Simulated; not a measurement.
# Scatterers in a linear Bi chain

Which defect blocks the current most, and in which spin?

Program: an electronic-structure code. Level of theory: DFT PBEsol, plane waves, PAW; relaxation of a chain's period, in the first sound run; inputs show where later runs differ. Results are calculated unless marked as measured.

### Step 1. The structure

The cell holds 1 atom: 1 Bi. Its edges and angles: a = 7.500 Å, b = 7.500 Å, c = 2.753 Å, α = 90.0°, β = 90.0°, γ = 90.0°. Vacuum lies along a and b. The structure's axis is c.

### Step 2. The relaxed wire

Band widths follow the bond lengths, so the chain is relaxed first. The atoms and the third cell vector are free; the box across stays fixed as vacuum. Moments are seeded so that a magnetic state can form if it lies lower. A Fermi-Dirac smearing is set since the result may be a metal. The pressure printed is a third of the stress's trace over the whole box, vacuum included; only the stress along the axis is relaxed.

The input, input.yaml:

```yaml
crystal:
  lattice:
    - [7.5, 0.0, 0.0]
    - [0.0, 7.5, 0.0]
    - [0.0, 0.0, 2.7528]
  atoms:
    - { symbol: Bi, position: [0.5, 0.5, 0.0], spin: 0.5 }
magnetization:
  spin_polarized: true
kpoints:
  mp_grid: { grid: [1, 1, 30] }
scf:
  occupations: { method: fermi_dirac, width: 0.05 }
hamiltonian:
  xc: pbesol
relax:
  cell: { fix: [a, b, alpha, beta, gamma] }
  max_steps: 60
```

The run is started by

```bash
$ dft run input.yaml --threads 4 --pin off --max-ram 8192MiB --backend cpu --events-out ev --progress --plain --runs-dir out
```

Numbers of over 12 decimals in the logs are rounded to 6 here.

The log of the run:

```text
Engine: dft, aarch64-unknown-linux-gnu
Pseudopotentials: kind: paw
Pseudopotential: Bi, paw, valence charge 15, recommended cutoff 420 eV (normal), Bi.paw
Functional definition: PBEsol
  exchange = pbesol_x
  correlation = pbesol_c
Crystal: 1 atoms, lattice volume = 154.845 Å³
Basis set: ecut = 420 eV, 3089 PW (Γ), exchange–correlation on 108×108×40 points (8 copies of the dense FFT grid, shifted against one another)
Bands: 12, of which v1, the nominal top of the filled ones, is band 8 counted from 1 (7 counted from 0)
Symmetry: 16 space group operations
Space group: P4/mmm (ITA 123), of the structure as read, at distance tolerance 5.4e-5 Å
Magnetic group: BNS 123.339 (UNI 999), of the structure as read, at distance tolerance 5.4e-5 Å
k-points: 16 of 30
Non-local potential: Bi, projectors of the file, l = 0: 2, l = 1: 2, l = 2: 2, l = 3: 2
PAW form: soft (Blöchl's): semilocal exchange-correlation on the pseudo side does not see the compensation charge
PAW frozen core: Bi, regenerated for the run's functional, and the local potential with it (the file was generated under x = pbe(κ = 0.804, μ = 0.219515), c = pbe(β = 0.066725))
PAW one-centre angular grid: Bi, 590 points (default); XC on 64 Gauss nodes
Initial density: superposition of atomic densities (neutral atoms: chi_scale 0, normalization atom)
Starting moments: Σ|m| = 0.5 μB on 1 of 1 site
Initial wavefunctions: pseudopotential atomic-orbital guess
Functional: x = pbesol(κ = 0.804, μ = 0.123457), c = pbesol(β = 0.046)
iter 1 solved again at ethr=6.26e-4 eV; its pass at ethr=3.10e-3 eV (dr2=9.39e-2 eV) is discarded
SCF iter   1: F=—  HF=-12240.643035 eV  |F-HF|=—  |Δ(HF+E_count)|=         —  Δρ=9.39e-3 (↑9.39e-3 ↓8.11e-3)  dr2=9.64e-2  dr2_m=9.77e-2  M=0.019 μB ∫|m|=0.021 μB  β_m=0.30  ethr=6.26e-4  ⟨swp⟩=1.2  Hψ=3259  notcnv=0
preconditioner: auto → none  [insulator: Δε(μ)=0.253 eV  Ē_g=7.279 eV  σ=0.050 eV  W_gap=0.85  n_scr=12 (ndim 8)  ℏωp=5.6 eV  f_vac=0.612  D(μ)=0.40/eV (n_scr^D=0)  ε∞_Penn≈1.6]
SCF iter   2: F=—  HF=-12240.629761 eV  |F-HF|=—  |Δ(HF+E_count)|=   1.33e-2  Δρ=6.50e-3 (↑6.50e-3 ↓5.67e-3)  dr2=3.42e-2  dr2_m=4.86e-2  M=0.012 μB ∫|m|=0.014 μB  β_m=0.30  ethr=6.26e-4  ⟨swp⟩=2.0  Hψ=480  notcnv=0
SCF iter   3: F=—  HF=-12240.623241 eV  |F-HF|=—  |Δ(HF+E_count)|=   6.52e-3  Δρ=4.16e-3 (↑4.16e-3 ↓4.11e-3)  dr2=5.16e-4  dr2_m=2.41e-2  M=0.008 μB ∫|m|=0.010 μB  β_m=0.30  ethr=2.28e-4  ⟨swp⟩=2.9  Hψ=651  notcnv=0
SCF iter   4: F=—  HF=-12240.626789 eV  |F-HF|=—  |Δ(HF+E_count)|=   3.55e-3  Δρ=2.92e-3 (↑2.90e-3 ↓2.92e-3)  dr2=1.01e-4  dr2_m=1.20e-2  M=0.006 μB ∫|m|=0.007 μB  β_m=0.30  ethr=3.44e-6  ⟨swp⟩=2.3  Hψ=628  notcnv=0
SCF iter   5: F=—  HF=-12240.628562 eV  |F-HF|=—  |Δ(HF+E_count)|=   1.77e-3  Δρ=2.06e-3 (↑2.03e-3 ↓2.06e-3)  dr2=4.37e-6  dr2_m=5.94e-3  M=0.004 μB ∫|m|=0.005 μB  β_m=0.30  ethr=6.75e-7  ⟨swp⟩=2.0  Hψ=565  notcnv=0
SCF iter   6: F=—  HF=-12240.629434 eV  |F-HF|=—  |Δ(HF+E_count)|=   8.72e-4  Δρ=1.44e-3 (↑1.44e-3 ↓1.44e-3)  dr2=3.38e-7  dr2_m=2.94e-3  M=0.003 μB ∫|m|=0.004 μB  β_m=0.30  ethr=2.91e-8  ⟨swp⟩=2.8  Hψ=677  notcnv=0
SCF iter   7: F=—  HF=-12240.629872 eV  |F-HF|=—  |Δ(HF+E_count)|=   4.38e-4  Δρ=1.02e-3 (↑1.02e-3 ↓1.01e-3)  dr2=4.07e-8  dr2_m=1.46e-3  M=0.002 μB ∫|m|=0.003 μB  β_m=0.30  ethr=2.25e-9  ⟨swp⟩=2.9  Hψ=683  notcnv=0
Mixer restart at iter 7: flushing history
spin-set hold released at iteration 7 (site moments contracting): the magnetisation degrees of freedom join the quasi-Newton model from the next iteration; the mixer history was flushed
SCF iter   8: F=—  HF=-12240.630092 eV  |F-HF|=—  |Δ(HF+E_count)|=   2.20e-4  Δρ=7.15e-4 (↑7.15e-4 ↓7.14e-4)  dr2=1.65e-8  dr2_m=7.24e-4  M=0.002 μB ∫|m|=0.002 μB  β_m=0.65  ethr=2.71e-10  ⟨swp⟩=3.6  Hψ=748  notcnv=0
SCF iter   9: F=—  HF=-12240.630315 eV  |F-HF|=—  |Δ(HF+E_count)|=   2.23e-4  Δρ=7.93e-6 (↑7.84e-6 ↓7.93e-6)  dr2=8.64e-10  dr2_m=8.82e-8  M=0.000 μB ∫|m|=0.000 μB  β_m=0.82  ethr=1.10e-10  ⟨swp⟩=4.7  Hψ=996  notcnv=0
SCF iter  10: F=—  HF=-12240.630317 eV  |F-HF|=—  |Δ(HF+E_count)|=   2.22e-6  Δρ=2.44e-6 (↑2.44e-6 ↓2.28e-6)  dr2=2.52e-10  dr2_m=7.87e-9  M=0.000 μB ∫|m|=0.000 μB  β_m=0.91  ethr=5.76e-12  ⟨swp⟩=4.6  Hψ=1114  notcnv=0
SCF iter  11: F=—  HF=-12240.630317 eV  |F-HF|=—  |Δ(HF+E_count)|=   1.55e-8  Δρ=3.14e-7 (↑2.60e-7 ↓3.14e-7)  dr2=5.70e-10  dr2_m=1.62e-11  M=0.000 μB ∫|m|=0.000 μB  β_m=0.77  ethr=1.68e-12  ⟨swp⟩=4.1  Hψ=1046  notcnv=0
SCF iter  12: F=-12240.630317 eV  HF=-12240.630317 eV  |F-HF|=1.09e-11  |Δ(HF+E_count)|=  2.71e-10  Δρ=6.17e-8 (↑6.17e-8 ↓5.90e-8)  dr2=3.61e-12  dr2_m=4.54e-12  M=0.000 μB ∫|m|=0.000 μB  ethr=1.68e-12  ⟨swp⟩=2.9  Hψ=821  notcnv=0
WARN: the starting moments were not kept: the SCF closed with an absolute magnetisation of 1.5e-6 μB, where they sum to 0.5 μB in size (1 site). That is at most 0.1 of that sum. Measured as dr2_m measures the in/out step, that magnetisation stands 2.5e-13 eV from none, at or under the dr2_threshold of 1.0e-7 eV: it is no larger than a step whose dr2_m would equal this threshold. The system may hold no moment; this SC [...]
SCF 1 converged in 12 iterations: F = -12240.630317 eV  dr2 = 3.61e-12
  greatest PAW one-centre occupation: 0.988 electrons in one spin orbital (limit 2), on the Bi atom at site 0 (counted from 0), in its partial waves of l = 2
relax step   1: F+E_penalty+E_count = -12240.63031746 eV  Δ(F+E_penalty+E_count) = +0.000e0 eV  max|allowed force component| = 0.000e0 eV/Å  Δτ_max = 0.0000 Å  P = +0.828 GPa  Ω = 154.845 Å³  fix = [a, b, alpha, beta, gamma]  reactions: a +0.255, b +0.255 GPa  (12 SCF iters, dr2 threshold 1.00e-7 eV, accepted)
Crystal: 1 atoms, lattice volume = 160.128 Å³
Basis set: ecut = 420 eV, 3145 PW (Γ), exchange–correlation on 108×108×40 points (8 copies of the dense FFT grid, shifted against one another)
Initial density: handed on by an earlier stage of this run
Starting moments: Σ|m| = 0.5 μB on 1 of 1 site; this step starts from the density that it was given
Initial wavefunctions: those handed on with the density
iter 1 solved again at ethr=2.20e-5 eV; its pass at ethr=3.10e-3 eV (dr2=3.30e-3 eV) is discarded
SCF iter   1: F=—  HF=-12240.650575 eV  |F-HF|=—  |Δ(HF+E_count)|=         —  Δρ=6.57e-4 (↑4.90e-4 ↓6.57e-4)  dr2=3.76e-3  dr2_m=8.71e-5  M=-0.001 μB ∫|m|=0.002 μB  β_m=0.30  ethr=2.20e-5  ⟨swp⟩=2.5  Hψ=3409  notcnv=0
preconditioner: auto → none  [insulator: Δε(μ)=0.340 eV  Ē_g=7.171 eV  σ=0.050 eV  W_gap=0.93  n_scr=12 (ndim 8)  ℏωp=5.6 eV  f_vac=0.632  D(μ)=0.36/eV (n_scr^D=0)  ε∞_Penn≈1.6]
[...]
SCF iter   2: F=—  HF=-12240.652076 eV  |F-HF|=—  |Δ(HF+E_count)|=   3.91e-5  Δρ=8.04e-5 (↑6.46e-5 ↓8.04e-5)  dr2=4.30e-5  dr2_m=2.47e-6  M=0.000 μB ∫|m|=0.000 μB  β_m=0.50  ethr=8.97e-7  ⟨swp⟩=1.2  Hψ=398  notcnv=0
SCF iter   3: F=—  HF=-12240.652068 eV  |F-HF|=—  |Δ(HF+E_count)|=   7.94e-6  Δρ=1.41e-5 (↑1.41e-5 ↓9.59e-6)  dr2=1.45e-7  dr2_m=1.59e-7  M=0.000 μB ∫|m|=0.000 μB  β_m=0.57  ethr=2.87e-7  ⟨swp⟩=2.0  Hψ=473  notcnv=0
iter 4 did not close the SCF: its close was put off for a magnetic moment that had not settled (scf_convergence_deferred on its scf_iter line)
SCF iter   4: F=-12240.652068 eV  HF=-12240.652068 eV  |F-HF|=1.64e-8  |Δ(HF+E_count)|=   2.50e-7  Δρ=5.10e-6 (↑5.10e-6 ↓2.56e-6)  dr2=1.98e-8  dr2_m=1.74e-8  M=0.000 μB ∫|m|=0.000 μB  β_m=0.68  ethr=6.67e-10  ⟨swp⟩=4.7  Hψ=1336  notcnv=0
iter 5 did not close the SCF: its close was put off for a magnetic moment that had not settled (scf_convergence_deferred on its scf_iter line)
SCF iter   5: F=-12240.652068 eV  HF=-12240.652068 eV  |F-HF|=4.00e-11  |Δ(HF+E_count)|=   2.09e-8  Δρ=3.89e-7 (↑3.09e-7 ↓3.89e-7)  dr2=1.70e-10  dr2_m=1.47e-10  M=0.000 μB ∫|m|=0.000 μB  β_m=0.77  ethr=1.32e-10  ⟨swp⟩=2.1  Hψ=1301  notcnv=0
SCF iter   6: F=-12240.652068 eV  HF=-12240.652068 eV  |F-HF|=1.09e-11  |Δ(HF+E_count)|=  5.64e-11  Δρ=1.02e-7 (↑1.02e-7 ↓6.54e-8)  dr2=5.69e-12  dr2_m=9.70e-12  M=-0.000 μB ∫|m|=0.000 μB  ethr=1.13e-12  ⟨swp⟩=1.0  Hψ=1127  notcnv=0
the starting moments were not kept: the SCF closed with an absolute magnetisation of 1.2e-6 μB, where they sum to 0.5 μB in size (1 site). That is at most 0.1 of that sum. Measured as dr2_m measures the in/out step, that magnetisation stands 1.9e-13 eV from none, at or under the dr2_threshold of 1.0e-7 eV: it is no larger than a step whose dr2_m would equal this threshold.
SCF 3 converged in 6 iterations: F = -12240.652068 eV  dr2 = 5.69e-12
relax step   3: F+E_penalty+E_count = -12240.65206786 eV  Δ(F+E_penalty+E_count) = -3.075e-3 eV  max|allowed force component| = 0.000e0 eV/Å  Δτ_max = 0.0000 Å  P = +0.133 GPa  Ω = 158.852 Å³  energy of the carried Pulay correction = -1.977e-4 eV  fix = [a, b, alpha, beta, gamma]  reactions: a +0.256, b +0.256 GPa  (6 SCF iters, dr2 threshold 1.00e-7 eV, accepted)
[...]
relax step   4: F+E_penalty+E_count = -12240.65216972 eV  Δ(F+E_penalty+E_count) = -1.019e-4 eV  max|allowed force component| = 0.000e0 eV/Å  Δτ_max = 0.0000 Å  P = +0.170 GPa  Ω = 158.605 Å³  energy of the carried Pulay correction = -1.857e-4 eV  fix = [a, b, alpha, beta, gamma]  reactions: a +0.256, b +0.256 GPa  (5 SCF iters, dr2 threshold 3.19e-8 eV, accepted)
Initial wavefunctions: pseudopotential atomic-orbital guess (no wavefunctions were taken with the density)
iter 1 solved again at ethr=1.57e-7 eV; its pass at ethr=3.10e-3 eV (dr2=2.35e-5 eV) is discarded
SCF iter   1: F=—  HF=-12240.651083 eV  |F-HF|=—  |Δ(HF+E_count)|=         —  Δρ=4.85e-5 (↑4.85e-5 ↓4.85e-5)  dr2=4.14e-7  dr2_m=6.21e-12  M=-0.000 μB ∫|m|=0.000 μB  β_m=0.30  ethr=1.57e-7  ⟨swp⟩=3.8  Hψ=3894  notcnv=0
preconditioner: auto → none  [insulator: Δε(μ)=0.356 eV  Ē_g=7.251 eV  σ=0.050 eV  W_gap=0.94  n_scr=12 (ndim 8)  ℏωp=5.6 eV  f_vac=0.630  D(μ)=0.30/eV (n_scr^D=0)  ε∞_Penn≈1.6]
SCF iter   2: F=—  HF=-12240.651652 eV  |F-HF|=—  |Δ(HF+E_count)|=   5.69e-4  Δρ=3.39e-5 (↑3.39e-5 ↓3.39e-5)  dr2=1.90e-7  dr2_m=3.28e-12  M=-0.000 μB ∫|m|=0.000 μB  β_m=0.60  ethr=2.76e-9  ⟨swp⟩=2.7  Hψ=536  notcnv=0
SCF iter   3: F=—  HF=-12240.652305 eV  |F-HF|=—  |Δ(HF+E_count)|=   6.54e-4  Δρ=2.67e-6 (↑2.67e-6 ↓2.67e-6)  dr2=3.99e-9  dr2_m=1.17e-13  M=-0.000 μB ∫|m|=0.000 μB  β_m=0.59  ethr=1.27e-9  ⟨swp⟩=2.6  Hψ=544  notcnv=0
SCF iter   4: F=—  HF=-12240.652308 eV  |F-HF|=—  |Δ(HF+E_count)|=   2.86e-6  Δρ=3.93e-7 (↑3.93e-7 ↓3.93e-7)  dr2=2.70e-10  dr2_m=1.14e-14  M=-0.000 μB ∫|m|=0.000 μB  β_m=0.67  ethr=2.66e-11  ⟨swp⟩=3.0  Hψ=556  notcnv=0
SCF iter   5: F=—  HF=-12240.652326 eV  |F-HF|=—  |Δ(HF+E_count)|=   1.76e-5  Δρ=1.14e-7 (↑1.14e-7 ↓1.14e-7)  dr2=1.87e-10  dr2_m=1.51e-15  M=-0.000 μB ∫|m|=0.000 μB  β_m=0.70  ethr=1.80e-12  ⟨swp⟩=3.7  Hψ=756  notcnv=0
SCF iter   6: F=-12240.652326 eV  HF=-12240.652326 eV  |F-HF|=4.00e-11  |Δ(HF+E_count)|=   2.78e-9  Δρ=2.34e-8 (↑2.31e-8 ↓2.34e-8)  dr2=5.35e-12  dr2_m=2.54e-16  M=-0.000 μB ∫|m|=0.000 μB  ethr=1.00e-12  ⟨swp⟩=4.7  Hψ=1748  notcnv=0
the starting moments were not kept: the SCF closed with an absolute magnetisation of 4.8e-9 μB, where they sum to 0.5 μB in size (1 site). That is at most 0.1 of that sum. Measured as dr2_m measures the in/out step, that magnetisation stands 3.0e-18 eV from none, at or under the dr2_threshold of 1.0e-11 eV: it is no larger than a step whose dr2_m would equal this threshold.
SCF 5 converged in 6 iterations: F = -12240.652326 eV  dr2 = 5.35e-12
relax step   5: F+E_penalty+E_count = -12240.65232586 eV  Δ(F+E_penalty+E_count) = -1.561e-4 eV  max|allowed force component| = 0.000e0 eV/Å  Δτ_max = 0.0000 Å  P = +0.168 GPa  Ω = 158.605 Å³  fix = [a, b, alpha, beta, gamma]  reactions: a +0.256, b +0.256 GPa  stress off target by 6.30e-3 GPa on what of the cell is left free  SCF on the basis re-selected at this cell (its energy is not comparable with the rows above)  (6 SCF iters)
basis re-selected at this cell: Δ(F+E_penalty+E_count) = -1.561e-4 eV, ΔP = -0.001 GPa vs the last step (what re-selecting the basis moved, of the pressure what is left beyond the Pulay correction that the steps carried, after the strain that the cell walked since its last selection, with what the two solves' SCF thresholds leave and, on support functions, any second-order correction that the steps lacked; it is no measure of the basis error at this ecutwfc). This SCF's stress stands 6.30e-3 GPa from its target on what of the cell is left free (relax.cell.stress_tol is 5.00e-2 GPa) and its largest allowed force component is 0.00e0 eV/Å (relax.f_tol is 1.00e-2 eV/Å): [rest of the remark cut]
SCF converged after 6 iterations
Magnetization: -0.0000 μB (7.5000 up, 7.5000 down)
Absolute magnetization: 0.0000 μB (∫|ρ↑−ρ↓|, with the PAW one-centre terms)
Spin contamination: 0.0000 ħ² per cell (⟨S²⟩ above its minimum at these occupations)
Per-site moments (μB) at R_I (Å): [(4.002625496273883e-10, 1.163106)]
Free energy (F): -12240.652326 eV
Harris-Foulkes:  -12240.652326 eV  (|F-HF|=4.00e-11)
Internal energy: -12240.648729 eV  (E = F + TS)
E sigma→0 (E₀):  -12240.650527 eV
Entropy (-TS):   -0.003597 eV (-3.597 meV/atom)
Fermi energy:    -1.426812 eV
--- Per-component energies (eV) ---
  E_band       = -272.155778
  E_kinetic    = 302.357981
  E_local      = -3155.664259  (includes V_loc(G=0)·N_el)
  E_nonlocal   = 561.235175
  E_hartree    = 1224.640467
  E_xc         = -148.682504
  E_vxc        = -142.023660  (∫ρ·V_xc dr)
  E_paw        = -10509.649848  (= ΣΔE_a)
  E_vpaw       = -287.341572  (= ΣTr[D̂ρ^β])
  E_aug_tail   = -0.000466  (compensation charges beyond the density's cutoff)
  E_ewald      = -514.975028
  E_core_change = 0.089752  (= ΣΔE_core)
  E_smearing   = -0.003597  (= −TS)
  E_closure    = 0.000000  (closes the sum)
  Σ components = -12240.652326   (vs F -12240.652326, Δ=0.00e0)
--- Forces (eV/Å), atoms counted from 1 ---
  atom   1  Bi     0.00000000    -0.00000000    -0.00000000
  max |Σ_I F_I| component: 1.01e-28 eV/Å
--- Stress (GPa, compression-positive) ---
        0.255668       0.000000       0.000000
        0.000000       0.255668       0.000000
        0.000000       0.000000      -0.006299
  P = ⅓ Tr σ = 0.1683 GPa (1.683 kbar)
--- Relaxed structure (4 steps of the walk, 4 accepted, 1 SCFs on fresh bases) ---
  F+E_penalty+E_count = -12240.65232586 eV   max|allowed force component| = 0.000e0 eV/Å   (the final SCF, on the basis selected at the relaxed cell)
  cell:  # Å, volume = 158.6054 Å³
    - [7.5, 0.0, 0.0]
    - [0.0, 7.5, 0.0]
    - [0.0, 0.0, 2.819652]
  atoms:
    - { symbol: Bi, position: [0.5, 0.5, 0.0] }
```

It took 7 s on 4 threads of Arm Neoverse V1, shared host; peak memory 0.41 GiB; 23 s of CPU time.

The steps of the relaxation:

```
step  energy less that of the first step (eV)  largest force component (eV/Å)  pressure (GPa)  volume (Å³)
   1                                   0.0000                          0.0000            0.83       154.84
   2                                  -0.0187                          0.0000           -0.04       160.13
   3                                  -0.0218                          0.0000            0.13       158.85
   4                                  -0.0219                          0.0000            0.17       158.61
  5*                                  -0.0220                          0.0000            0.17       158.61
```

Relaxation steps marked * repeat the geometry before them on a plane-wave basis chosen anew for their cell, so energy and pressure can jump there.

```
cell as run  before  after  change
      c (Å)   2.753  2.820  +2.4 %
```

Final coordinates:

```cif
data_structure
_symmetry_space_group_name_H-M 'P 1'
_symmetry_Int_Tables_number 1
_cell_length_a 7.5000
_cell_length_b 7.5000
_cell_length_c 2.8197
_cell_angle_alpha 90.000
_cell_angle_beta 90.000
_cell_angle_gamma 90.000
_cell_volume 158.61
loop_
_atom_site_label
_atom_site_type_symbol
_atom_site_fract_x
_atom_site_fract_y
_atom_site_fract_z
_atom_site_occupancy
Bi1 Bi 0.50000 0.50000 0.00000 1
```

Numbers from this step:

| Item | Value |
| --- | --- |
| energy at zero smearing | -12240.6505 eV |
| cell length along the wire | 2.820 Å |

The cell's length comes to 2.820 Å with no moment.

(Part 1 of 5 ends here.)

[Logs are printed without paths, hosts, clocks, repeated set-up lines and the standing remarks that a program may print on its own settings, such as how far it seeks lower states.]

[Hosts, paths, dates, database ids (printed as entryN), source tags and the programs' standing remarks are cut or masked in the printed files.]
